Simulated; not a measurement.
# Rh(111) / 3 layers Tc(0001) / Rh(111): conductance against the span of the density's k-mesh, part 2 of 2

Aim: how far does the span of the density's k-mesh move the conductance of Rh(111) / 3 layers Tc(0001) / Rh(111), and what does each rung cost?

unnamed code; plane-wave DFT, PBE, PAW files; ballistic transport by layer matching (Landauer), zero bias.

So far, junction conductance per cell (G₀): step 4 (rung 3) 0.703; step 5 (k-mesh 12×12×1) 0.706. Also lead conductance per cell (G₀): step 4 1.76; step 5 1.74.

**6. Rung 5**

This rung of a ladder sets the span of the density's k-mesh to 40 Å.

The input, input.yaml:

```yaml
crystal:
  lattice:
    - [2.6891977995, 0.0, 0.0]
    - [-1.3445988998, 2.3289136102, 0.0]
    - [0.0, 0.0, 24.4143714183]
  atoms:
    - { symbol: Rh, position: [0.0, 0.0, 0.0449677932] }
    - { symbol: Rh, position: [0.3333333333, 0.6666666667, 0.1349033795] }
    - { symbol: Rh, position: [0.6666666667, 0.3333333333, 0.2248389659] }
    - { symbol: Rh, position: [0.0, 0.0, 0.3147745522] }
    - { symbol: Tc, position: [0.3333333333, 0.6666666667, 0.4064948969] }
    - { symbol: Tc, position: [0.6666666667, 0.3333333333, 0.5] }
    - { symbol: Tc, position: [0.3333333333, 0.6666666667, 0.5935051031] }
    - { symbol: Rh, position: [0.6666666667, 0.3333333333, 0.6852254478] }
    - { symbol: Rh, position: [0.0, 0.0, 0.7751610341] }
    - { symbol: Rh, position: [0.3333333333, 0.6666666667, 0.8650966205] }
    - { symbol: Rh, position: [0.6666666667, 0.3333333333, 0.9550322068] }
kpoints:
  mp_grid: { grid: [18, 18, 1] }
hamiltonian:
  xc: pbe
scf:
  occupations: { method: fermi_dirac, width: 0.1 }
output:
  transmission:
    leads: [[0, 1]]
    kmesh: [20, 20]
    e_range: [-0.27, 0.27]
    de: 0.036
```

Command:

```
$ dft run input.yaml --threads 4 --pin off --max-ram 8192MiB --backend cpu --events-out ev --progress --plain --runs-dir out
```

Numbers of over 12 decimals in the logs are rounded to 6 here.

The program printed:

```text
[...]
Crystal: 11 atoms, lattice volume = 152.905 Å³
Basis set: ecut = 500 eV, 3821 PW (Γ)
Bands: 109, of which v1, the nominal top of the filled ones, is band 91 counted from 1 (90 counted from 0)
Symmetry: 6 space group operations
[...]
k-points: 37 of 324 (time reversal used)
[...]
--- Transmission ---
  basis      : 61 plane waves across, 44 finite elements along
  points     : 44, standing for a mesh of 20 x 20
[...]
filled         : 4.8 meV under the level at which it is neutral
    channels       : 1.770000e0 a spin
[...]
junction   : crystal 0 to crystal 0, 0.70 to 22.92 Å
    transmission   : 7.258946e-1 a spin
[...]
resistance     : 6.8167e-4 Ω µm² beyond half of each lead's own
[key lines of the parts left out:]
SCF converged after 11 iterations
Free energy (F): -67417.568622 eV
Fermi energy:    22.415703 eV
```

The job ended after 72 s (4 threads of Intel Xeon Platinum 8375C at 2.90GHz (Ice Lake), shared host; peak memory 1 GiB; 4.2 min of CPU time).

Numbers from this step:

```yaml
free_energy: -67417.5686 eV
energy_at_zero_smearing: -67417.3534 eV
fermi_energy: 22.42 eV
conductance_of_the_junction: 8.74e14 S/m²
junction_conductance_per_cell: 0.7061 G₀
estimated_errors_of_the_junction_s_conductance: 0.2, 0, 10.1, 3.6, 0.4 % (energy step, band edges, k-mesh, leads' steps, distance from neutral)
area_resistance_that_the_stack_adds_contact_term_taken_off_spin_by_spin: 0.6817 fΩ m²
```

Per spin. Transmission, zone mean against energy, zero at the Fermi level:

| energy (eV) | transmission, zone mean |
| --- | --- |
| -0.270 | 0.719 |
| -0.234 | 0.719 |
| -0.198 | 0.704 |
| -0.162 | 0.696 |
| -0.126 | 0.669 |
| -0.090 | 0.665 |
| -0.054 | 0.667 |
| -0.018 | 0.680 |
| 0.018 | 0.726 |
| 0.054 | 0.738 |
| 0.090 | 0.753 |
| 0.126 | 0.765 |
| 0.162 | 0.731 |
| 0.198 | 0.728 |
| 0.234 | 0.762 |
| 0.270 | 0.768 |

The conductance of the junction is 8.7e14 S/m², 0.030 % over the 8.7e14 S/m² of the last finished run, within the error estimates, leads' steps apart, of 10 and 10 %.

**7. Rung 6**

This rung of a ladder sets the span of the density's k-mesh to 60 Å.

Changes to input.yaml since step 6:

```diff
@@ -18,3 +18,3 @@
 kpoints:
-  mp_grid: { grid: [18, 18, 1] }
+  mp_grid: { grid: [26, 26, 1] }
 hamiltonian:
```

The program printed:

```text
[...]
Crystal: 11 atoms, lattice volume = 152.905 Å³
Basis set: ecut = 500 eV, 3821 PW (Γ)
Bands: 109, of which v1, the nominal top of the filled ones, is band 91 counted from 1 (90 counted from 0)
Symmetry: 6 space group operations
[...]
k-points: 70 of 676 (time reversal used)
[...]
--- Transmission ---
  basis      : 61 plane waves across, 44 finite elements along
  points     : 44, standing for a mesh of 20 x 20
[...]
filled         : 4.2 meV under the level at which it is neutral
    channels       : 1.770000e0 a spin
[...]
junction   : crystal 0 to crystal 0, 0.70 to 22.92 Å
    transmission   : 7.244152e-1 a spin
[...]
resistance     : 6.8348e-4 Ω µm² beyond half of each lead's own
[key lines of the parts left out:]
SCF converged after 11 iterations
Free energy (F): -67417.566328 eV
Fermi energy:    22.416287 eV
```

The job ended after 98 s (4 threads; peak memory 1.4 GiB).

This step gave:

| Property | Result |
| --- | --- |
| free energy | -67417.5663 eV |
| energy at zero smearing | -67417.3495 eV |
| step of the lead's potential | 7.2 meV |
| lead conductance per cell | 1.746 G₀ |
| conductance of the junction | 8.72e14 S/m² |
| junction conductance per cell | 0.7051 G₀ |
| estimated errors of the junction's conductance | 0.3, 0, 10.1, 4.5, 0.4 % (energy step, band edges, k-mesh, leads' steps, distance from neutral) |
| area resistance that the stack adds (contact term taken off, spin by spin) | 0.6835 fΩ m² |

The conductance of the junction is 8.7e14 S/m², 0.14 % under the 8.7e14 S/m² of the last finished run, within the error estimates, leads' steps apart, of 10 and 10 %.

**8. Cost and result by level**

Times are for 4 threads of Intel Xeon Platinum 8375C at 2.90GHz (Ice Lake), shared host. The runs compared:

| no. | rung (Å) | conductance of the junction (S/m²) | area resistance that the stack adds (contact term taken off, spin by spin) (fΩ m²) | time | memory (GiB) |
| --- | --- | --- | --- | --- | --- |
| 1 | 18 | 8.69e14 | 0.6908 | 50 s | 0.78 |
| 2 | 27 | 8.73e14 | 0.6818 | 59 s | 0.91 |
| 3 | 40 | 8.74e14 | 0.6817 | 72 s | 1.0 |
| 4 | 60 | 8.72e14 | 0.6835 | 98 s | 1.4 |

The runs together. The transmission, zone mean by energy, zero at the Fermi level:

| energy (eV) | 18 | 27 | 40 | 60 |
| --- | --- | --- | --- | --- |
| -0.270 | 0.723 | 0.721 | 0.719 | 0.721 |
| -0.234 | 0.715 | 0.720 | 0.719 | 0.720 |
| -0.198 | 0.714 | 0.703 | 0.704 | 0.697 |
| -0.162 | 0.697 | 0.698 | 0.696 | 0.696 |
| -0.126 | 0.670 | 0.670 | 0.669 | 0.668 |
| -0.090 | 0.665 | 0.666 | 0.665 | 0.665 |
| -0.054 | 0.662 | 0.668 | 0.667 | 0.666 |
| -0.018 | 0.698 | 0.680 | 0.680 | 0.678 |
| 0.018 | 0.718 | 0.726 | 0.726 | 0.724 |
| 0.054 | 0.731 | 0.739 | 0.738 | 0.737 |
| 0.090 | 0.755 | 0.753 | 0.753 | 0.753 |
| 0.126 | 0.740 | 0.766 | 0.765 | 0.765 |
| 0.162 | 0.721 | 0.731 | 0.731 | 0.731 |
| 0.198 | 0.731 | 0.725 | 0.728 | 0.726 |
| 0.234 | 0.767 | 0.761 | 0.762 | 0.761 |
| 0.270 | 0.758 | 0.771 | 0.768 | 0.767 |

**9. Results**

```yaml
conductance_span_of_the_density_s_k_mesh_18: 0.8694×10¹⁵ S/m²
conductance_span_of_the_density_s_k_mesh_27: 0.8733×10¹⁵ S/m²
conductance_span_of_the_density_s_k_mesh_40: 0.8735×10¹⁵ S/m²
conductance_span_of_the_density_s_k_mesh_60: 0.8723×10¹⁵ S/m²
```

**Reading.** Over the ladder the conductance spans 5.2 %. Distance from the last rung (60, 98 s): 8: 4.8 % in 52 s; 12: 1.7 % in 51 s; 18: 0.33 % in 50 s; 27: 0.11 % in 59 s; 40: 0.14 % in 72 s. From 12 on, every rung lies within 2 % of the last, at 52 % of its time. That rung is coarser than advised, so other results of it aren't to be trusted. The area resistance, a difference of two terms and so more sensitive, spans 0.682 to 0.691 fΩ m² over the rungs at advised settings. The last rung is a reference, not a proven limit, and errors from the settings that all rungs share don't show in this ladder. Among the rungs at advised settings, the program's error estimate for the conductance, leads' steps apart, is near 10 %. Tc(0001) is compressed by 1.9 % in plane to fit Rh(111), at its own atomic volume.

[Logs are printed without paths, hosts, clocks, repeated set-up lines and the standing remarks that a program may print on its own settings, such as how far it seeks lower states.]

[Hosts, paths, dates, database ids (printed as entryN), source tags and the programs' standing remarks are cut or masked in the printed files.]
